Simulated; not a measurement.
# How many bands does the GW gap of TeWO (2H monolayer (Janus)) need?

Wanted: a G0W0 gap for TeWO (2H monolayer (Janus)) that is converged in bands and cutoff, or an estimate of the limit.

Program: an electronic-structure code. Level of theory: G0W0 on PBE, plane waves, PAW; PAW set soft_1. Results are calculated unless marked as measured.

**1. Set-up**

The cell holds 3 atoms: 1 W, 1 O and 1 Te. Cell: a = 3.187 Å, b = 3.187 Å, c = 29.300 Å, α = 90.0°, β = 90.0°, γ = 120.0°. Vacuum lies along c.

The structure was relaxed with PBE. The runs that relaxed it are not among those shown. Spin-orbit coupling is left out unless a step names it. The Coulomb interaction is cut off across the vacuum.

**2. 82 empty bands, screening to 27 eV**

Now the one-shot GW correction: screening in the RPA, then the self-energy of the levels asked for. This step takes PAW set soft_1 files.

File input.yaml:

```yaml
crystal:
  lattice:
    - [3.1874273731, 0.0, 0.0]
    - [-1.5937136866, 2.7603930778, 0.0]
    - [0.0, 0.0, 29.3]
  atoms:
    - { symbol: W, position: [0.3333333333, 0.6666666667, 0.5153992336] }
    - { symbol: O, position: [0.6666666667, 0.3333333333, 0.5520064464] }
    - { symbol: Te, position: [0.6666666667, 0.3333333333, 0.4479935536] }
  periodic: [true, true, false]
kpoints:
  mp_grid: { grid: [6, 6, 1] }
hamiltonian:
  xc: pbe
  pseudopotentials: { kind: paw, paw: { folder: soft_1 } }
scf:
  occupations: { method: fixed }
gw:
  n_empty_bands: 82
  ecut_chi: 27.0
  qp_bands: [v2, c2]
  qp_kpoints: band_edges
  screening: { model: contour_deformation }
```

Run with:

```bash
dft run input.yaml --threads 8 --pin off --max-ram 17510MiB --backend cpu --events-out ev --progress --plain --runs-dir out
```

Numbers of over 12 decimals in the logs are rounded to 6 here.

Log:

```text
Engine: dft, aarch64-unknown-linux-gnu
Pseudopotentials: kind: paw
Pseudopotential: W, paw, valence charge 14, recommended cutoff 420 eV (normal), soft_1/W.paw
Pseudopotential: O, paw, valence charge 6, recommended cutoff 420 eV (normal), soft_1/O.paw
Pseudopotential: Te, paw, valence charge 16, recommended cutoff 420 eV (normal), soft_1/Te.paw
Functional definition: PBE
  parameter kappa = 0.804
  parameter beta = 0.066725
  exchange = pbe_x(kappa = kappa, mu = beta*pi^2/3)
  correlation = pbe_c(beta = beta)
Crystal: 3 atoms, lattice volume = 257.798 Å³
Basis set: ecut = 420 eV, 5113 PW (Γ)
Bands: 22, of which v1, the nominal top of the filled ones, is band 18 counted from 1 (17 counted from 0)
Symmetry: 6 space group operations
Space group: P3m1 (ITA 156), of the structure as read, at distance tolerance 6.4e-5 Å
k-points: 7 of 36 (time reversal used)
Non-local potential: W, projectors of the file, l = 0: 3, l = 1: 2, l = 2: 2, l = 3: 1
Non-local potential: O, projectors of the file, l = 0: 2, l = 1: 2, l = 2: 1
Non-local potential: Te, projectors of the file, l = 0: 2, l = 1: 2, l = 2: 2, l = 3: 1
PAW form: soft (Blöchl's): semilocal exchange-correlation on the pseudo side does not see the compensation charge
PAW one-centre angular grid: W, 590 points (default); XC on 64 Gauss nodes
PAW one-centre angular grid: O, 110 points (default); XC on 64 Gauss nodes
PAW one-centre angular grid: Te, 590 points (default); XC on 64 Gauss nodes
Initial density: superposition of atomic densities (neutral atoms: chi_scale 0, normalization atom)
Initial wavefunctions: pseudopotential atomic-orbital guess
Functional: x = pbe(κ = 0.804, μ = 0.219515), c = pbe(β = 0.066725)
SCF iter   1: F=—  HF=-17934.594840 eV  |F-HF|=—  |Δ(HF+E_count)|=         —  Δρ=4.80e-2  dr2=1.10e1  ethr=3.10e-3  ⟨swp⟩=7.9  Hψ=912  notcnv=0  defer=14
preconditioner: auto → Resta (q_TF=auto, 1.965 Å⁻¹)  ε∞=2.3  [insulator: Δε(μ)=1.801 eV  Ē_g=8.181 eV  n_scr=18 (ndim 8)  ℏωp=9.3 eV  f_vac=0.764  ε∞_Penn≈2.3  vacuum switching on, ρ_ref=4.9e-3 e/Å³]
SCF iter   2: F=—  HF=-17935.360696 eV  |F-HF|=—  |Δ(HF+E_count)|=   7.66e-1  Δρ=6.85e-2  dr2=5.04e1  ethr=3.10e-3  ⟨swp⟩=6.4  Hψ=558  notcnv=0  defer=12  recentre
SCF iter   3: F=—  HF=-17933.265162 eV  |F-HF|=—  |Δ(HF+E_count)|=    2.10e0  Δρ=2.22e-2  dr2=4.15e0  ethr=3.10e-3  ⟨swp⟩=6.1  Hψ=523  notcnv=0  defer=13
SCF iter   4: F=—  HF=-17932.778115 eV  |F-HF|=—  |Δ(HF+E_count)|=   4.87e-1  Δρ=7.84e-3  dr2=2.15e-1  ethr=3.10e-3  ⟨swp⟩=3.4  Hψ=292  notcnv=0  defer=12
SCF iter   5: F=—  HF=-17932.774831 eV  |F-HF|=—  |Δ(HF+E_count)|=   3.28e-3  Δρ=7.22e-3  dr2=1.79e-1  ethr=5.96e-4  ⟨swp⟩=3.7  Hψ=384  notcnv=0  defer=13
SCF iter   6: F=—  HF=-17932.752920 eV  |F-HF|=—  |Δ(HF+E_count)|=   2.19e-2  Δρ=2.51e-3  dr2=2.17e-2  ethr=4.97e-4  ⟨swp⟩=2.6  Hψ=221  notcnv=0  defer=13
SCF iter   7: F=—  HF=-17932.751548 eV  |F-HF|=—  |Δ(HF+E_count)|=   1.37e-3  Δρ=3.75e-4  dr2=7.45e-4  ethr=6.03e-5  ⟨swp⟩=3.4  Hψ=321  notcnv=0  defer=14
SCF iter   8: F=—  HF=-17932.751505 eV  |F-HF|=—  |Δ(HF+E_count)|=   4.31e-5  Δρ=2.32e-4  dr2=1.44e-4  ethr=2.07e-6  ⟨swp⟩=3.0  Hψ=334  notcnv=0  defer=14
SCF iter   9: F=—  HF=-17932.751489 eV  |F-HF|=—  |Δ(HF+E_count)|=   1.61e-5  Δρ=1.35e-4  dr2=3.83e-5  ethr=4.00e-7  ⟨swp⟩=3.3  Hψ=326  notcnv=0  defer=14
SCF iter  10: F=—  HF=-17932.751480 eV  |F-HF|=—  |Δ(HF+E_count)|=   8.83e-6  Δρ=5.76e-5  dr2=7.48e-6  ethr=1.06e-7  ⟨swp⟩=3.0  Hψ=283  notcnv=0  defer=13
SCF iter  11: F=—  HF=-17932.751478 eV  |F-HF|=—  |Δ(HF+E_count)|=   2.00e-6  Δρ=6.91e-6  dr2=1.20e-7  ethr=2.78e-10  ⟨swp⟩=13.1  Hψ=1248  notcnv=0
SCF iter  12: F=-17932.751478 eV  HF=-17932.751478 eV  |F-HF|=1.44e-8  |Δ(HF+E_count)|=   1.16e-8  Δρ=3.66e-6  dr2=2.18e-8  ethr=2.78e-10  ⟨swp⟩=3.3  Hψ=364  notcnv=0
SCF 1 converged in 12 iterations: F = -17932.751478 eV  dr2 = 2.18e-8
  greatest PAW one-centre occupation: 0.999 electrons in one spin orbital (limit 2), on the W atom at site 0 (counted from 0), in its partial waves of l = 0
NSCF: frozen V_eff on 7 k-points
G₀W₀ screening: q 1/7
[... further progress lines ...]
SCF converged after 12 iterations
Free energy (F): -17932.751478 eV
Harris-Foulkes:  -17932.751478 eV  (|F-HF|=1.44e-8)
Internal energy: -17932.751478 eV  (E = F + TS)
E sigma→0 (E₀):  -17932.751478 eV
Fermi energy:    -4.596465 eV
--- Per-component energies (eV) ---
  E_band       = -1048.836902
  E_kinetic    = 760.868183
  E_local      = -80082.742261  (includes V_loc(G=0)·N_el)
  E_nonlocal   = 93.847900
  E_hartree    = 39602.088411
  E_xc         = -460.875362
  E_vxc        = -423.579314  (∫ρ·V_xc dr)
  E_paw        = -13411.548821  (= ΣΔE_a)
  E_vpaw       = -601.405535  (= ΣTr[D̂ρ^β])
  E_aug_tail   = 0.000963  (compensation charges beyond the density's cutoff)
  E_ewald      = 35565.609510
  E_smearing   = -0.000000  (= −TS)
  E_closure    = 0.000000  (closes the sum)
  Σ components = -17932.751478   (vs F -17932.751478, Δ=0.00e0)
--- Band table (eV; the first three rows and the last of 7) ---
  k-point 0: bands = [... 14 lower, -8.9977, -5.7465, -5.7465, -4.5965, -2.4538 (-2.4537°), -2.4538 (-2.4537°), -2.2976, -1.2122]
  k-point 1: bands = [... 14 lower, -8.5805, -6.9283, -6.0002, -5.0143, -2.8996, -2.3194 (-2.3194°), -2.2937, -1.6157]
  k-point 2: bands = [... 14 lower, -9.4904, -7.9588, -6.1239, -5.8750, -3.8354, -2.5833, -1.8634, -0.8539]
  k-point 6: bands = [... 14 lower, -9.4809, -9.2675, -7.4666, -5.8638, -3.8339, -3.0141, -1.4254, -0.9860]
  ° read free of the cell's end (the report's vacuum.weakly_bound_levels)
--- G₀W₀: contour deformation, 7 samples at zero and on the imaginary axis and 2 off it, 36 q-points, 82 empty bands' worth ---
  eigenvalues of the whole cell's RPA ε∞ on this k-mesh (on a slab, of 1 + 4πα/V) = 1.1633, 4.4107, 4.4107; static W/v taken at q = 0 is 0.444721
  gw.qp_kpoints: band_edges: 7 of 7 stored k-points solved, in 1 pass; an edge of the gap read off the rows below is read off those points alone
    ik  band        ε_KS         Σx   Σc(E_QP)       V_xc       Z   E_QP_lin       E_QP  E_QP is
     0    17     -5.7465   -20.4328     1.5212   -19.3643  0.7255    -5.2996    -5.2938  root
     0    18     -4.5965   -19.9953     1.5275   -18.7028  0.7244    -4.3626    -4.3615  root
     0    19     -2.4538   -16.4564    -3.5309   -21.1030  0.7221    -1.2726    -1.3382  root
     0    20     -2.4538   -16.4564    -3.5309   -21.1030  0.7221    -1.2726    -1.3382  root
     1    17     -6.0002   -19.7871     1.5297   -18.6793  0.7273    -5.5835    -5.5783  root
     1    18     -5.0143   -21.0443     1.8424   -19.4941  0.7199    -4.7241    -4.7221  root
     1    19     -2.8996   -13.6608    -3.1745   -17.8361  0.7329    -1.8680    -1.8988  root
     1    20     -2.3194   -16.2613    -3.4041   -20.7611  0.7166    -1.1648    -1.2238  root
     2    17     -6.1239   -19.0785     1.7099   -17.7032  0.7362    -5.7928    -5.7893  root
     2    18     -5.8750   -20.3285     2.1638   -18.3999  0.7094    -5.6416    -5.6398  root
     2    19     -3.8354   -13.9253    -3.1502   -18.0367  0.7337    -2.8364    -2.8741  root
     2    20     -2.5833   -15.7197    -3.4525   -20.2754  0.7198    -1.4199    -1.4801  root
     3    17     -6.0856   -18.8522     1.8945   -17.2249  0.7426    -5.8205    -5.8183  root
     3    18     -5.7971   -20.6342     2.2689   -18.5483  0.7178    -5.6145    -5.6141  root
     3    19     -3.8800   -12.9405    -3.3418   -17.2019  0.7342    -2.9247    -2.9604  root
     3    20     -2.4874   -16.4883    -3.8270   -21.4613  0.7115    -1.2680    -1.3414  root
     4    17     -7.1490   -18.2986     2.0515   -16.4715  0.7328    -6.9255    -6.9245  root
     4    18     -5.4417   -20.4105     1.8424   -18.8934  0.7223    -5.1191    -5.1164  root
     4    19     -3.6353   -14.6000    -2.9702   -18.5674  0.7328    -2.5943    -2.6381  root
     4    20     -2.7171   -14.2836    -3.4852   -18.8027  0.7206    -1.6499    -1.6833  root
     5    17     -7.5992   -20.1891     3.0696   -17.1233  0.7164    -7.5953    -7.5953  root
     5    18     -5.5923   -19.4893     1.6936   -18.0979  0.7251    -5.2924    -5.2900  root
     5    19     -3.8191   -14.1540    -3.1744   -18.2799  0.7282    -2.8286    -2.8676  root
     5    20     -2.7837   -15.6414    -3.6243   -20.3582  0.7096    -1.6530    -1.6913  root
     6    17     -7.4666   -20.9071     3.1385   -17.7933  0.7125    -7.4420    -7.4420  root
     6    18     -5.8638   -18.4172     1.3884   -17.3658  0.7241    -5.5299    -5.5268  root
     6    19     -3.8339   -15.1495    -3.3687   -19.5400  0.7179    -2.7637    -2.8120  root
     6    20     -3.0141   -14.7984    -3.2214   -19.0251  0.7218    -1.9781    -2.0087  root
```

Run time: 11 s. Hardware: 8 threads of Arm Neoverse V1, shared host; peak memory 1.1 GiB.

In the SCF lines HF is the Harris–Foulkes energy and dr2 the Hartree energy of the density residual, in eV; the loop may stop once dr2 is under the threshold and the program's other checks hold. Hψ counts applications of the Hamiltonian.

Numbers from this step:

* bands summed: 100
* plane waves in the screening matrix: 103
* q-points in the mesh: 36
* G0W0 gap on the mesh: 1.401 eV
* k of the valence top: 0, 0, 0
* k of the conduction bottom: 0, -0.5, 0
* starting gap on the mesh: 0.7164 eV
* Z at the valence top: 0.7244
* Z at the conduction bottom: 0.7342
* least direct G0W0 gap on the computed points: 2.422 eV

The gap on the mesh goes from 0.72 eV to 1.40 eV, a correction of +0.68 eV. Between the two edge states, bare exchange in place of the xc potential would open the gap by 5.55 eV, and correlation takes back 4.87 eV.

**3. 232 empty bands, screening to 54 eV**

Another rung: the empty bands reach about as high as the screening cutoff, so the two stay in balance.

input.yaml: that of step 2 with these lines changed.

```diff
@@ -18,4 +18,4 @@
 gw:
-  n_empty_bands: 82
-  ecut_chi: 27.0
+  n_empty_bands: 232
+  ecut_chi: 54.0
   qp_bands: [v2, c2]
```

Log:

```text
[...]
Crystal: 3 atoms, lattice volume = 257.798 Å³
Basis set: ecut = 420 eV, 5113 PW (Γ)
Bands: 22, of which v1, the nominal top of the filled ones, is band 18 counted from 1 (17 counted from 0)
Symmetry: 6 space group operations
[...]
k-points: 7 of 36 (time reversal used)
[...]
SCF iter   1: F=—  HF=-17934.594840 eV  |F-HF|=—  |Δ(HF+E_count)|=         —  Δρ=4.80e-2  dr2=1.10e1  ethr=3.10e-3  ⟨swp⟩=7.9  Hψ=912  notcnv=0  defer=14
[...]
SCF iter  12: F=-17932.751478 eV  HF=-17932.751478 eV  |F-HF|=1.44e-8  |Δ(HF+E_count)|=   1.16e-8  Δρ=3.66e-6  dr2=2.18e-8  ethr=2.78e-10  ⟨swp⟩=3.3  Hψ=364  notcnv=0
SCF 1 converged in 12 iterations: F = -17932.751478 eV  dr2 = 2.18e-8
[...]
NSCF: frozen V_eff on 7 k-points
G₀W₀ screening: q 1/7
[... further progress lines ...]
SCF converged after 12 iterations
Free energy (F): -17932.751478 eV
[...]
Internal energy: -17932.751478 eV  (E = F + TS)
E sigma→0 (E₀):  -17932.751478 eV
Fermi energy:    -4.596465 eV
[...]
--- Band table (eV; the first three rows and the last of 7) ---
  k-point 0: bands = [... 14 lower, -8.9977, -5.7465, -5.7465, -4.5965, -2.4538 (-2.4537°), -2.4538 (-2.4537°), -2.2976, -1.2122]
  k-point 1: bands = [... 14 lower, -8.5805, -6.9283, -6.0002, -5.0143, -2.8996, -2.3194 (-2.3194°), -2.2937, -1.6157]
  k-point 2: bands = [... 14 lower, -9.4904, -7.9588, -6.1239, -5.8750, -3.8354, -2.5833, -1.8634, -0.8539]
  k-point 6: bands = [... 14 lower, -9.4809, -9.2675, -7.4666, -5.8638, -3.8339, -3.0141, -1.4254, -0.9860]
  ° read free of the cell's end (the report's vacuum.weakly_bound_levels)
[...]
bands read: the sum over 250 bands ends inside a degenerate multiplet in 1 slot, whose members it reads at an even weight; the widest, k=0: bands 250 to 251 (counted from 1) at 1/2 each
[...]
0    17     -5.7465   -20.4328     1.1398   -19.3643  0.7175    -5.6753    -5.6752  root
     0    18     -4.5965   -19.9953     1.3700   -18.7028  0.7129    -4.5191    -4.5189  root
     0    19     -2.4538   -16.4564    -3.8148   -21.1030  0.7113    -1.5893    -1.6221  root
     0    20     -2.4538   -16.4564    -3.8148   -21.1030  0.7113    -1.5893    -1.6221  root
     1    17     -6.0002   -19.7871     1.1358   -18.6793  0.7199    -5.9722    -5.9721  root
     1    18     -5.0143   -21.0443     1.6451   -19.4941  0.7085    -4.9197    -4.9194  root
     1    19     -2.8996   -13.6608    -3.4907   -17.8361  0.7249    -2.2050    -2.2151  root
     1    20     -2.3194   -16.2613    -3.7043   -20.7611  0.7069    -1.4935    -1.5240  root
[...]
6    17     -7.4666   -20.9071     2.9905   -17.7933  0.7052    -7.5904    -7.5900  root
     6    18     -5.8638   -18.4172     1.0250   -17.3658  0.7167    -5.8902    -5.8902  root
     6    19     -3.8339   -15.1495    -3.7380   -19.5400  0.7079    -3.1578    -3.1814  root
     6    20     -3.0141   -14.7984    -3.5079   -19.0251  0.7136    -2.2806    -2.2952  root
```

Wall time 42 s (8 threads); peak memory 2.8 GiB.

Numbers from this step:

```
bands summed                                 : 250
plane waves in the screening matrix          : 197
q-points in the mesh                         : 36
G0W0 gap on the mesh                         : 1.243 eV
k of the valence top                         : 0, 0, 0
k of the conduction bottom                   : 0, -0.5, 0
starting gap on the mesh                     : 0.7164 eV
Z at the valence top                         : 0.7129
Z at the conduction bottom                   : 0.7258
least direct G0W0 gap on the computed points : 2.410 eV
```

Against the run with 6×6×1 mesh, 82 empty bands, screening to 27 eV, PAW set soft_1 files, the gap moves by −0.16 eV.

**4. 499 empty bands, screening to 90 eV**

input.yaml: that of step 3 with these lines changed.

```diff
@@ -17,5 +17,6 @@
   occupations: { method: fixed }
+  convergence: { dr2_threshold: 1.0e-10 }
 gw:
-  n_empty_bands: 232
-  ecut_chi: 54.0
+  n_empty_bands: 499
+  ecut_chi: 90.0
   qp_bands: [v2, c2]
```

Log:

```text
[...]
Crystal: 3 atoms, lattice volume = 257.798 Å³
Basis set: ecut = 420 eV, 5113 PW (Γ)
Bands: 22, of which v1, the nominal top of the filled ones, is band 18 counted from 1 (17 counted from 0)
Symmetry: 6 space group operations
[...]
k-points: 7 of 36 (time reversal used)
[...]
1    20     -2.3194   -16.2613    -3.9298   -20.7611  0.7027    -1.7342    -1.7494  root
[...]
6    17     -7.4666   -20.9071     2.7851   -17.7933  0.7019    -7.7991    -7.7953  root
     6    18     -5.8638   -18.4172     0.8064   -17.3658  0.7130    -6.1108    -6.1088  root
     6    19     -3.8339   -15.1495    -3.9502   -19.5400  0.7012    -3.3851    -3.3935  root
     6    20     -3.0140   -14.7984    -3.7139   -19.0252  0.7096    -2.4914    -2.5012  root
[key lines of the parts left out:]
SCF converged after 15 iterations
Free energy (F): -17932.751478 eV
Fermi energy:    -4.596438 eV
```

Wall time 3.5 min (8 threads); peak memory 7.1 GiB.

This step gave:

```
bands summed                                 : 517
plane waves in the screening matrix          : 543
G0W0 gap on the mesh                         : 1.240 eV
k of the valence top                         : 0, 0, 0
k of the conduction bottom                   : 0, -0.5, 0
starting gap on the mesh                     : 0.7164 eV
least direct G0W0 gap on the computed points : 2.435 eV
```

Against the run with 6×6×1 mesh, 232 empty bands, screening to 54 eV, PAW set soft_1 files, the gap moves by −0.003 eV.

**5. 918 empty bands, screening to 135 eV**

input.yaml: that of step 4 with these lines changed.

```diff
@@ -17,6 +17,5 @@
   occupations: { method: fixed }
-  convergence: { dr2_threshold: 1.0e-10 }
 gw:
-  n_empty_bands: 499
-  ecut_chi: 90.0
+  n_empty_bands: 918
+  ecut_chi: 135.0
   qp_bands: [v2, c2]
```

Log:

```text
[...]
Crystal: 3 atoms, lattice volume = 257.798 Å³
Basis set: ecut = 420 eV, 5113 PW (Γ)
Bands: 22, of which v1, the nominal top of the filled ones, is band 18 counted from 1 (17 counted from 0)
Symmetry: 6 space group operations
[...]
k-points: 7 of 36 (time reversal used)
[...]
1    20     -2.3194   -16.2613    -4.0890   -20.7611  0.6986    -1.9020    -1.9087  root
[...]
6    17     -7.4666   -20.9071     2.6411   -17.7933  0.7027    -7.9487    -7.9393  root
     6    18     -5.8638   -18.4172     0.6747   -17.3658  0.7114    -6.2452    -6.2405  root
     6    19     -3.8339   -15.1495    -4.0838   -19.5400  0.6974    -3.5233    -3.5272  root
     6    20     -3.0141   -14.7984    -3.8516   -19.0251  0.7093    -2.6338    -2.6390  root
[key lines of the parts left out:]
SCF converged after 12 iterations
Free energy (F): -17932.751478 eV
Fermi energy:    -4.596465 eV
```

Elapsed: 16 min, on 8 threads; peak memory 14 GiB.

This step gave:

```
bands summed                                 : 936
plane waves in the screening matrix          : 817
G0W0 gap on the mesh                         : 1.275 eV
k of the valence top                         : 0, 0, 0
k of the conduction bottom                   : 0, -0.5, 0
starting gap on the mesh                     : 0.7164 eV
least direct G0W0 gap on the computed points : 2.451 eV
```

Against the run with 6×6×1 mesh, 499 empty bands, screening to 90 eV, PAW set soft_1 files, the gap moves by +0.04 eV.

(Part 1 of 2 ends here.)

[Paths, hosts, dates, memory and timing lines, banners, echoed tables and standing remarks are left out of the program output.]

[Logs are printed without paths, hosts, clocks, repeated set-up lines and the standing remarks that a program may print on its own settings, such as how far it seeks lower states.]

[Runs of the session that timed out or met a known fault of the program may be left out.]

[Cells called generated may have been cut or substituted from an entry of the Crystallography Open Database or the Materials Project.]

[Hosts, paths, dates, database ids (printed as entryN), source tags and the programs' standing remarks are cut or masked in the printed files.]
